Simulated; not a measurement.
Computed results, one entry a study.

```xyz
15
Lattice="4.997 0.000 0.000 2.498 4.327 0.000 0.000 0.000 28.022" Properties=species:S:1:pos:R:3 subject="Slab bands of Au(111)-(√3×√3)R30°-Bi surface alloy" method="plane-wave DFT, PBE, built-in PAW (and 3 further levels or steps)" program="unnamed code" settings_of_one_run="cutoff 420 eV, 12×12×1 k-mesh, Fermi-Dirac occupations, smearing width 0.05 eV, surface Au(111)-(√3×√3)R30°-Bi surface alloy, PAW set soft 2" cost="5 runs, 2.4 h in all on 4 threads of Arm Neoverse V1, shared host (the runs of this entry)" notes="The program’s warnings: xc potential rough in thin density. The in-plane lattice is held at a typed value, so part of the relaxation answers the strain against the functional’s own lattice constant. Image-potential states are missing at this level, since the potential falls off too fast in the vacuum." work_function_upper_face="4.09 eV" work_function_lower_face="5.14 eV" largest_split_over_2k_that_stays_linear_in_k="2.26 eV Å" level_with_weight_on_the_outer_layers_nearest_the_fermi_level_at_the_zone_centre="-0.236 eV" level_with_weight_on_the_outer_layers_nearest_the_fermi_level_at_m="-1.49 eV"
Au    0.833    1.442    9.000
Au    3.331    2.885    9.000
Au    3.331    0.000    9.000
Au    0.000    0.000   11.356
Au    2.498    1.442   11.356
Au    4.997    2.885   11.356
Au    1.665    2.885   13.803
Au    1.666   -0.001   13.803
Au    4.165    1.443   13.803
Au    0.822    1.461   16.263
Au    3.353    2.885   16.263
Au    3.321   -0.018   16.263
Au    0.000    0.000   18.714
Au    2.498    1.442   18.714
Bi    4.997    2.885   19.595
```

[Logs are printed without paths, hosts, clocks, repeated set-up lines and the standing remarks that a program may print on its own settings, such as how far it seeks lower states.]

[Hosts, paths, dates, database ids (printed as entryN), source tags and the programs' standing remarks are cut or masked in the printed files.]

[Maps of the electrostatic potential energy from the program leave out the sawtooth potential of an applied field or a dipole correction, so their vacuum need not be flat; planar profiles and work functions include it.]
